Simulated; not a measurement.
**linear Ti chain under tension and compression**

Aim: how do moment and conductance of the linear Ti chain follow its length?

Method: DFT PBE, plane waves, PAW; relaxation of a chain's period, in the first sound run; inputs show where later runs differ.

**1. The structure**

The cell holds 1 atom: 1 Ti. Cell: a = 7.500 Å, b = 7.500 Å, c = 2.976 Å, α = 90.0°, β = 90.0°, γ = 90.0°. Vacuum lies along a and b. The structure's axis is c.

**2. Relaxing the period**

Band widths follow the bond lengths, so the chain is relaxed first. The atoms and the third cell vector are free; the box across stays fixed as vacuum. Moments are seeded so that a magnetic state can form if it lies lower. A Fermi-Dirac smearing is set since the result may be a metal. The pressure printed is a third of the stress's trace over the whole box, vacuum included; only the stress along the axis is relaxed.

File input.yaml:

```yaml
crystal:
  lattice:
    - [7.5, 0.0, 0.0]
    - [0.0, 7.5, 0.0]
    - [0.0, 0.0, 2.976]
  atoms:
    - { symbol: Ti, position: [0.5, 0.5, 0.0], spin: 2.0 }
magnetization:
  spin_polarized: true
kpoints:
  mp_grid: { grid: [1, 1, 27] }
scf:
  occupations: { method: fermi_dirac, width: 0.05 }
hamiltonian:
  xc: pbe
relax:
  cell: { fix: [a, b, alpha, beta, gamma] }
  max_steps: 60
```

Launch:

```bash
$ dft run input.yaml --threads 4 --pin off --max-ram 8192MiB --backend cpu --events-out ev --progress --plain --runs-dir out
```

Numbers of over 12 decimals in the logs are rounded to 6 here.

Log:

```text
Engine: dft, aarch64-unknown-linux-gnu
Pseudopotentials: kind: paw
Pseudopotential: Ti, paw, valence charge 12, recommended cutoff 420 eV (normal), Ti.paw
Functional definition: PBE
  parameter kappa = 0.804
  parameter beta = 0.066725
  exchange = pbe_x(kappa = kappa, mu = beta*pi^2/3)
  correlation = pbe_c(beta = beta)
Crystal: 1 atoms, lattice volume = 167.400 Å³
Basis set: ecut = 420 eV, 3265 PW (Γ), exchange–correlation on 108×108×40 points (8 copies of the dense FFT grid, shifted against one another)
Bands: 11, of which v1, the nominal top of the filled ones, is band 6 counted from 1 (5 counted from 0)
Symmetry: 16 space group operations
Space group: P4/mmm (ITA 123), of the structure as read, at distance tolerance 5.5e-5 Å
Magnetic group: BNS 123.339 (UNI 999), of the structure as read, at distance tolerance 5.5e-5 Å
k-points: 14 of 27
Non-local potential: Ti, projectors of the file, l = 0: 3, l = 1: 2, l = 2: 3, l = 3: 1
PAW form: soft (Blöchl's): semilocal exchange-correlation on the pseudo side does not see the compensation charge
PAW one-centre angular grid: Ti, 590 points (default); XC on 64 Gauss nodes
Initial density: superposition of atomic densities (neutral atoms: chi_scale 0, normalization atom)
Starting moments: Σ|m| = 2 μB on 1 of 1 site
Initial wavefunctions: pseudopotential atomic-orbital guess
Functional: x = pbe(κ = 0.804, μ = 0.219515), c = pbe(β = 0.066725)
SCF iter   1: F=—  HF=-2495.525789 eV  |F-HF|=—  |Δ(HF+E_count)|=         —  Δρ=1.30e-2 (↑1.30e-2 ↓5.84e-3)  dr2=9.66e-1  dr2_m=5.42e-2  M=2.582 μB ∫|m|=2.582 μB  β_m=0.30  ethr=3.10e-3  ⟨swp⟩=5.2  Hψ=1763  notcnv=0
Mixer restart at iter 1: flushing history
preconditioner: auto → LDOS  [metal: Δε(μ)=0.029 eV  Ē_g=2.230 eV  σ=0.050 eV  W_gap=0.15  n_scr=12 (ndim 8)  ℏωp=5.7 eV  f_vac=0.556  D(μ)=5.02/eV (n_scr^D=30)]
spin=Collinear: LDOS preconditioning applied to the charge; magnetization (m = ρ↑ − ρ↓) channel mixes plain (no charge-response kernel on spin).
SCF iter   2: F=—  HF=-2495.616931 eV  |F-HF|=—  |Δ(HF+E_count)|=   9.11e-2  Δρ=8.38e-3 (↑8.38e-3 ↓4.00e-3)  dr2=4.26e-1  dr2_m=2.75e-2  M=2.668 μB ∫|m|=2.668 μB  β_m=0.57  ethr=3.10e-3  ⟨swp⟩=2.2  Hψ=652  notcnv=0
SCF iter   3: F=—  HF=-2495.804723 eV  |F-HF|=—  |Δ(HF+E_count)|=   1.88e-1  Δρ=2.14e-3 (↑2.14e-3 ↓1.30e-3)  dr2=9.65e-3  dr2_m=1.90e-3  M=2.823 μB ∫|m|=2.823 μB  β_m=0.76  ethr=3.10e-3  ⟨swp⟩=2.3  Hψ=580  notcnv=0
SCF iter   4: F=—  HF=-2495.961917 eV  |F-HF|=—  |Δ(HF+E_count)|=         —  Δρ=1.27e-2 (↑1.27e-2 ↓5.03e-4)  dr2=6.31e-2  dr2_m=6.22e-2  M=2.872 μB ∫|m|=2.872 μB  β_m=1.00  ethr=8.04e-5  ⟨swp⟩=2.6  Hψ=667  notcnv=0
Mixer restart at iter 4: flushing history
SCF iter   5: F=—  HF=-2495.877701 eV  |F-HF|=—  |Δ(HF+E_count)|=   8.42e-2  Δρ=1.44e-3 (↑1.44e-3 ↓4.51e-4)  dr2=3.12e-3  dr2_m=1.08e-3  M=2.883 μB ∫|m|=2.883 μB  β_m=0.76  ethr=4.17e-4  ⟨swp⟩=2.0  Hψ=601  notcnv=0
SCF iter   6: F=—  HF=-2495.880997 eV  |F-HF|=—  |Δ(HF+E_count)|=   3.30e-3  Δρ=7.09e-4 (↑7.09e-4 ↓2.15e-4)  dr2=5.15e-4  dr2_m=2.46e-4  M=2.883 μB ∫|m|=2.883 μB  β_m=0.88  ethr=2.60e-5  ⟨swp⟩=2.5  Hψ=662  notcnv=0  defer=3
SCF iter   7: F=—  HF=-2495.882278 eV  |F-HF|=—  |Δ(HF+E_count)|=   1.28e-3  Δρ=1.95e-4 (↑1.95e-4 ↓8.32e-5)  dr2=5.70e-5  dr2_m=1.79e-5  M=2.884 μB ∫|m|=2.884 μB  β_m=0.89  ethr=4.29e-6  ⟨swp⟩=2.0  Hψ=543  notcnv=0  defer=3
SCF iter   8: F=—  HF=-2495.882331 eV  |F-HF|=—  |Δ(HF+E_count)|=   5.29e-5  Δρ=4.54e-5 (↑4.54e-5 ↓2.31e-5)  dr2=2.16e-6  dr2_m=1.36e-6  M=2.884 μB ∫|m|=2.884 μB  β_m=0.92  ethr=4.75e-7  ⟨swp⟩=2.0  Hψ=480  notcnv=0  defer=3
SCF iter   9: F=—  HF=-2495.882332 eV  |F-HF|=—  |Δ(HF+E_count)|=   1.44e-6  Δρ=1.18e-5 (↑1.18e-5 ↓4.46e-6)  dr2=1.29e-7  dr2_m=7.42e-8  M=2.884 μB ∫|m|=2.884 μB  β_m=0.90  ethr=1.80e-8  ⟨swp⟩=2.0  Hψ=483  notcnv=0  defer=3
SCF iter  10: F=—  HF=-2495.882333 eV  |F-HF|=—  |Δ(HF+E_count)|=   1.72e-7  Δρ=1.96e-6 (↑1.90e-6 ↓1.96e-6)  dr2=1.18e-8  dr2_m=3.16e-9  M=2.884 μB ∫|m|=2.884 μB  β_m=0.95  ethr=1.08e-9  ⟨swp⟩=2.1  Hψ=447  notcnv=0  defer=3
SCF iter  11: F=-2495.882333 eV  HF=-2495.882333 eV  |F-HF|=1.42e-9  |Δ(HF+E_count)|=   1.64e-8  Δρ=7.72e-7 (↑7.72e-7 ↓5.84e-7)  dr2=2.34e-10  dr2_m=6.43e-10  M=2.884 μB ∫|m|=2.884 μB  ethr=9.87e-11  ⟨swp⟩=1.8  Hψ=969  notcnv=0
SCF 1 converged in 11 iterations: F = -2495.882333 eV  dr2 = 2.34e-10
  greatest PAW one-centre occupation: 0.999 electrons in one spin orbital (limit 2), on the Ti atom at site 0 (counted from 0), in its partial waves of l = 0
relax step   1: F+E_penalty+E_count = -2495.88233256 eV  Δ(F+E_penalty+E_count) = +0.000e0 eV  max|allowed force component| = 0.000e0 eV/Å  Δτ_max = 0.0000 Å  P = -0.729 GPa  Ω = 167.400 Å³  fix = [a, b, alpha, beta, gamma]  reactions: a -0.325, b -0.325 GPa  (11 SCF iters, dr2 threshold 1.00e-7 eV, accepted)
Crystal: 1 atoms, lattice volume = 163.060 Å³
Basis set: ecut = 420 eV, 3185 PW (Γ), exchange–correlation on 108×108×40 points (8 copies of the dense FFT grid, shifted against one another)
Initial density: handed on by an earlier stage of this run
Starting moments: Σ|m| = 2 μB on 1 of 1 site; this step starts from the density that it was given
Initial wavefunctions: those handed on with the density
iter 1 solved again at ethr=2.24e-5 eV; its pass at ethr=3.10e-3 eV (dr2=2.68e-3 eV) is discarded
SCF iter   1: F=—  HF=-2495.917965 eV  |F-HF|=—  |Δ(HF+E_count)|=         —  Δρ=1.15e-3 (↑1.15e-3 ↓4.03e-4)  dr2=2.84e-3  dr2_m=5.75e-4  M=2.883 μB ∫|m|=2.883 μB  β_m=0.65  ethr=2.24e-5  ⟨swp⟩=1.2  Hψ=2192  notcnv=0
preconditioner: auto → LDOS  [metal: Δε(μ)=0.030 eV  Ē_g=2.605 eV  σ=0.050 eV  W_gap=0.15  n_scr=8 (ndim 8)  ℏωp=5.8 eV  f_vac=0.583  D(μ)=2.59/eV (n_scr^D=12)]
spin=Collinear: LDOS preconditioning applied to the charge; magnetization (m = ρ↑ − ρ↓) channel mixes plain (no charge-response kernel on spin).
SCF iter   2: F=—  HF=-2495.918595 eV  |F-HF|=—  |Δ(HF+E_count)|=   6.31e-4  Δρ=4.29e-4 (↑4.29e-4 ↓1.35e-4)  dr2=3.53e-4  dr2_m=7.96e-5  M=2.888 μB ∫|m|=2.888 μB  β_m=0.61  ethr=2.24e-5  ⟨swp⟩=2.1  Hψ=383  notcnv=0
SCF iter   3: F=—  HF=-2495.918731 eV  |F-HF|=—  |Δ(HF+E_count)|=   1.36e-4  Δρ=1.08e-4 (↑1.08e-4 ↓8.33e-5)  dr2=2.06e-5  dr2_m=4.91e-6  M=2.890 μB ∫|m|=2.890 μB  β_m=0.70  ethr=2.94e-6  ⟨swp⟩=2.3  Hψ=454  notcnv=0
SCF iter   4: F=—  HF=-2495.918790 eV  |F-HF|=—  |Δ(HF+E_count)|=   5.88e-5  Δρ=4.47e-5 (↑4.47e-5 ↓2.76e-5)  dr2=3.44e-6  dr2_m=8.60e-7  M=2.890 μB ∫|m|=2.890 μB  β_m=0.85  ethr=1.72e-7  ⟨swp⟩=2.0  Hψ=394  notcnv=0
[...]
SCF iter  58: F=—  HF=-2495.966007 eV  |F-HF|=—  |Δ(HF+E_count)|=   8.55e-3  Δρ=3.90e-4 (↑3.90e-4 ↓2.40e-4)  dr2=4.03e-5  dr2_m=1.32e-4  M=2.934 μB ∫|m|=2.934 μB  ethr=9.48e-7  ⟨swp⟩=1.0  Hψ=2107  notcnv=0
SCF iter  59: F=—  HF=-2495.967110 eV  |F-HF|=—  |Δ(HF+E_count)|=   1.10e-3  Δρ=2.37e-5 (↑2.37e-5 ↓1.12e-5)  dr2=1.10e-6  dr2_m=9.23e-8  M=2.939 μB ∫|m|=2.939 μB  ethr=3.36e-7  ⟨swp⟩=1.0  Hψ=901  notcnv=0
SCF iter  60: F=-2495.967110 eV  HF=-2495.967110 eV  |F-HF|=1.62e-8  |Δ(HF+E_count)|=   4.95e-8  Δρ=3.80e-6 (↑3.80e-6 ↓2.18e-6)  dr2=2.24e-8  dr2_m=2.53e-9  M=2.939 μB ∫|m|=2.939 μB  ethr=8.33e-10  ⟨swp⟩=2.5  Hψ=1111  notcnv=0
SCF iter  61: F=-2495.967110 eV  HF=-2495.967110 eV  |F-HF|=1.62e-8  |Δ(HF+E_count)|=  2.00e-11  Δρ=3.80e-6 (↑3.80e-6 ↓2.18e-6)  dr2=2.24e-8  dr2_m=2.53e-9  M=2.939 μB ∫|m|=2.939 μB  ethr=1.86e-10  ⟨swp⟩=2.0  Hψ=1125  notcnv=0
SCF 3 converged in 61 iterations: F = -2495.967110 eV  dr2 = 2.24e-8
relax step   3: F+E_penalty+E_count = -2495.96710983 eV  Δ(F+E_penalty+E_count) = -4.831e-2 eV  max|allowed force component| = 0.000e0 eV/Å  Δτ_max = 0.0000 Å  P = -0.539 GPa  Ω = 154.899 Å³  energy of the carried Pulay correction = +1.853e-4 eV  fix = [a, b, alpha, beta, gamma]  reactions: a -0.282, b -0.282 GPa  (61 SCF iters, dr2 threshold 1.00e-7 eV, accepted)
[...]
relax step   4: F+E_penalty+E_count = -2495.99069147 eV  Δ(F+E_penalty+E_count) = -2.358e-2 eV  max|allowed force component| = 0.000e0 eV/Å  Δτ_max = 0.0000 Å  P = -0.088 GPa  Ω = 146.738 Å³  energy of the carried Pulay correction = +3.185e-4 eV  fix = [a, b, alpha, beta, gamma]  reactions: a -0.273, b -0.273 GPa  (8 SCF iters, dr2 threshold 1.00e-7 eV, accepted)
[...]
relax step   5: F+E_penalty+E_count = -2495.99168449 eV  Δ(F+E_penalty+E_count) = -9.930e-4 eV  max|allowed force component| = 0.000e0 eV/Å  Δτ_max = 0.0000 Å  P = -0.209 GPa  Ω = 148.459 Å³  energy of the carried Pulay correction = +2.895e-4 eV  fix = [a, b, alpha, beta, gamma]  reactions: a -0.273, b -0.273 GPa  (6 SCF iters, dr2 threshold 1.00e-7 eV, accepted)
[...]
relax step   6: F+E_penalty+E_count = -2495.99179666 eV  Δ(F+E_penalty+E_count) = -1.122e-4 eV  max|allowed force component| = 0.000e0 eV/Å  Δτ_max = 0.0000 Å  P = -0.177 GPa  Ω = 147.979 Å³  energy of the carried Pulay correction = +2.976e-4 eV  fix = [a, b, alpha, beta, gamma]  reactions: a -0.273, b -0.273 GPa  (6 SCF iters, dr2 threshold 1.71e-8 eV, accepted)
Basis set: ecut = 420 eV, 2913 PW (Γ), exchange–correlation on 108×108×36 points (8 copies of the dense FFT grid, shifted against one another)
Initial wavefunctions: pseudopotential atomic-orbital guess (no wavefunctions were taken with the density)
iter 1 solved again at ethr=1.27e-7 eV; its pass at ethr=3.10e-3 eV (dr2=1.52e-5 eV) is discarded
SCF iter   1: F=—  HF=-2495.991361 eV  |F-HF|=—  |Δ(HF+E_count)|=         —  Δρ=4.00e-5 (↑3.90e-5 ↓4.00e-5)  dr2=2.02e-6  dr2_m=3.36e-7  M=3.022 μB ∫|m|=3.022 μB  β_m=0.65  ethr=1.27e-7  ⟨swp⟩=2.9  Hψ=2723  notcnv=0
preconditioner: auto → LDOS  [metal: Δε(μ)=0.060 eV  Ē_g=2.881 eV  σ=0.050 eV  W_gap=0.28  n_scr=8 (ndim 8)  ℏωp=6.1 eV  f_vac=0.590  D(μ)=2.37/eV (n_scr^D=12)]
spin=Collinear: LDOS preconditioning applied to the charge; magnetization (m = ρ↑ − ρ↓) channel mixes plain (no charge-response kernel on spin).
SCF iter   2: F=—  HF=-2495.991363 eV  |F-HF|=—  |Δ(HF+E_count)|=   1.69e-6  Δρ=1.92e-5 (↑1.92e-5 ↓1.54e-5)  dr2=1.14e-6  dr2_m=4.91e-8  M=3.023 μB ∫|m|=3.023 μB  β_m=0.54  ethr=1.69e-8  ⟨swp⟩=3.0  Hψ=501  notcnv=0
SCF iter   3: F=—  HF=-2495.991363 eV  |F-HF|=—  |Δ(HF+E_count)|=   5.52e-8  Δρ=7.41e-6 (↑3.91e-6 ↓7.41e-6)  dr2=1.26e-7  dr2_m=1.56e-8  M=3.023 μB ∫|m|=3.023 μB  β_m=0.64  ethr=9.54e-9  ⟨swp⟩=1.5  Hψ=341  notcnv=0
SCF iter   4: F=—  HF=-2495.991363 eV  |F-HF|=—  |Δ(HF+E_count)|=   6.59e-8  Δρ=2.64e-6 (↑1.52e-6 ↓2.64e-6)  dr2=1.23e-8  dr2_m=3.80e-9  M=3.023 μB ∫|m|=3.023 μB  β_m=0.79  ethr=1.05e-9  ⟨swp⟩=1.8  Hψ=366  notcnv=0
SCF iter   5: F=—  HF=-2495.991363 eV  |F-HF|=—  |Δ(HF+E_count)|=   2.27e-8  Δρ=5.08e-7 (↑5.08e-7 ↓3.51e-7)  dr2=4.47e-10  dr2_m=1.39e-10  M=3.023 μB ∫|m|=3.023 μB  β_m=0.77  ethr=1.02e-10  ⟨swp⟩=2.5  Hψ=477  notcnv=0
SCF iter   6: F=—  HF=-2495.991363 eV  |F-HF|=—  |Δ(HF+E_count)|=  1.59e-10  Δρ=1.36e-7 (↑1.28e-7 ↓1.36e-7)  dr2=1.20e-11  dr2_m=1.97e-11  M=3.023 μB ∫|m|=3.023 μB  β_m=0.86  ethr=3.72e-12  ⟨swp⟩=2.5  Hψ=444  notcnv=0
SCF iter   7: F=—  HF=-2495.991363 eV  |F-HF|=—  |Δ(HF+E_count)|=  1.11e-10  Δρ=4.63e-8 (↑4.63e-8 ↓2.92e-8)  dr2=8.20e-12  dr2_m=2.85e-13  M=3.023 μB ∫|m|=3.023 μB  β_m=0.60  ethr=1.00e-12  ⟨swp⟩=2.2  Hψ=423  notcnv=0
SCF iter   8: F=-2495.991363 eV  HF=-2495.991363 eV  |F-HF|=1.36e-12  |Δ(HF+E_count)|=  9.09e-13  Δρ=1.05e-8 (↑1.05e-8 ↓4.65e-9)  dr2=1.25e-13  dr2_m=4.79e-14  M=3.023 μB ∫|m|=3.023 μB  ethr=1.00e-12  ⟨swp⟩=3.5  Hψ=1124  notcnv=0
SCF 7 converged in 8 iterations: F = -2495.991363 eV  dr2 = 1.25e-13
relax step   7: F+E_penalty+E_count = -2495.99136311 eV  Δ(F+E_penalty+E_count) = +4.336e-4 eV  max|allowed force component| = 0.000e0 eV/Å  Δτ_max = 0.0000 Å  P = -0.176 GPa  Ω = 147.979 Å³  fix = [a, b, alpha, beta, gamma]  reactions: a -0.272, b -0.272 GPa  stress off target by 1.61e-2 GPa on what of the cell is left free  SCF on the basis re-selected at this cell (its energy is not comparable with the rows above)  (8 SCF iters)
basis re-selected at this cell: Δ(F+E_penalty+E_count) = +4.336e-4 eV, ΔP = +0.001 GPa vs the last step (what re-selecting the basis moved, of the pressure what is left beyond the Pulay correction that the steps carried, after the strain that the cell walked since its last selection, with what the two solves' SCF thresholds leave and, on support functions, any second-order correction that the steps lacked; it is no measure of the basis error at this ecutwfc). The dense FFT grid was sized anew with the basis: this SCF ran on 54×54×18 points, the steps before it on 54×54×20, so part of this shift can come from that change (see relax.cell in the input reference). [rest of the remark cut]
SCF converged after 8 iterations
Magnetization: 3.0228 μB (7.5114 up, 4.4886 down)
Absolute magnetization: 3.0228 μB (∫|ρ↑−ρ↓|)
Spin contamination: 0.0015 ħ² per cell (⟨S²⟩ above its minimum at these occupations)
Per-site moments (μB) at R_I (Å): [(1.941066, 1.085181)]
Free energy (F): -2495.991363 eV
Harris-Foulkes:  -2495.991363 eV  (|F-HF|=1.36e-12)
Internal energy: -2495.971189 eV  (E = F + TS)
E sigma→0 (E₀):  -2495.981276 eV
Entropy (-TS):   -0.020174 eV (-20.174 meV/atom)
Fermi energy:    -1.249620 eV
--- Per-component energies (eV) ---
  E_band       = -331.329298
  E_kinetic    = 271.121644
  E_local      = -2352.243442  (includes V_loc(G=0)·N_el)
  E_nonlocal   = 14.179487
  E_hartree    = 1014.136920
  E_xc         = -94.013630
  E_vxc        = -117.277765  (∫ρ·V_xc dr)
  E_paw        = -1050.560963  (= ΣΔE_a)
  E_vpaw       = -175.383200  (= ΣTr[D̂ρ^β])
  E_aug_tail   = 0.000121  (compensation charges beyond the density's cutoff)
  E_ewald      = -298.591326
  E_smearing   = -0.020174  (= −TS)
  E_closure    = 0.000000  (closes the sum)
  Σ components = -2495.991363   (vs F -2495.991363, Δ=0.00e0)
--- Forces (eV/Å), atoms counted from 1 ---
  atom   1  Ti     0.00000000     0.00000000     0.00000000
  max |Σ_I F_I| component: 1.01e-28 eV/Å
--- Stress (GPa, compression-positive) ---
       -0.272087       0.000000       0.000000
        0.000000      -0.272087       0.000000
        0.000000       0.000000       0.016128
  P = ⅓ Tr σ = -0.1760 GPa (-1.760 kbar)
--- Relaxed structure (6 steps of the walk, 6 accepted, 1 SCFs on fresh bases) ---
  F+E_penalty+E_count = -2495.99136311 eV   max|allowed force component| = 0.000e0 eV/Å   (the final SCF, on the basis selected at the relaxed cell)
  cell:  # Å, volume = 147.9792 Å³
    - [7.5, 0.0, 0.0]
    - [0.0, 7.5, 0.0]
    - [0.0, 0.0, 2.630742]
  atoms:
    - { symbol: Ti, position: [0.5, 0.5, 0.0] }
```

Wall time 13 s (4 threads of Arm Neoverse V2, shared host); peak memory 0.44 GiB.

The steps of the relaxation:

```
step  energy less that of the first step (eV)  largest force component (eV/Å)  pressure (GPa)  volume (Å³)
   1                                   0.0000                          0.0000           -0.73       167.40
   2                                  -0.0365                          0.0000           -0.60       163.06
   3                                  -0.0848                          0.0000           -0.54       154.90
   4                                  -0.1084                          0.0000           -0.09       146.74
   5                                  -0.1094                          0.0000           -0.21       148.46
   6                                  -0.1095                          0.0000           -0.18       147.98
  7*                                  -0.1090                          0.0000           -0.18       147.98
```

Relaxation steps marked * repeat the geometry before them on a plane-wave basis chosen anew for their cell, so energy and pressure can jump there.

```
cell as run  before  after   change
      c (Å)   2.976  2.631  -11.6 %
```

Final coordinates:

```xyz
1
Lattice="7.5000 0.0000 0.0000 0.0000 7.5000 0.0000 0.0000 0.0000 2.6307" Properties=species:S:1:pos:R:3
Ti    3.7500    3.7500    0.0000
```

Numbers from this step:

| Property | Result |
| --- | --- |
| energy at zero smearing | -2495.9813 eV |
| total moment | 3.023 μB |
| absolute moment | 3.023 μB |
| cell length along the wire | 2.631 Å |

Site moment by atom:

```
atom  site moment (μB)
 Ti1              1.94
```

The cell's length comes to 2.631 Å with an absolute moment of 3.02 μB a cell.

(Continued in part 2 of 3.)

[Logs are printed without paths, hosts, clocks, repeated set-up lines and the standing remarks that a program may print on its own settings, such as how far it seeks lower states.]

[Hosts, paths, dates, database ids (printed as entryN), source tags and the programs' standing remarks are cut or masked in the printed files.]
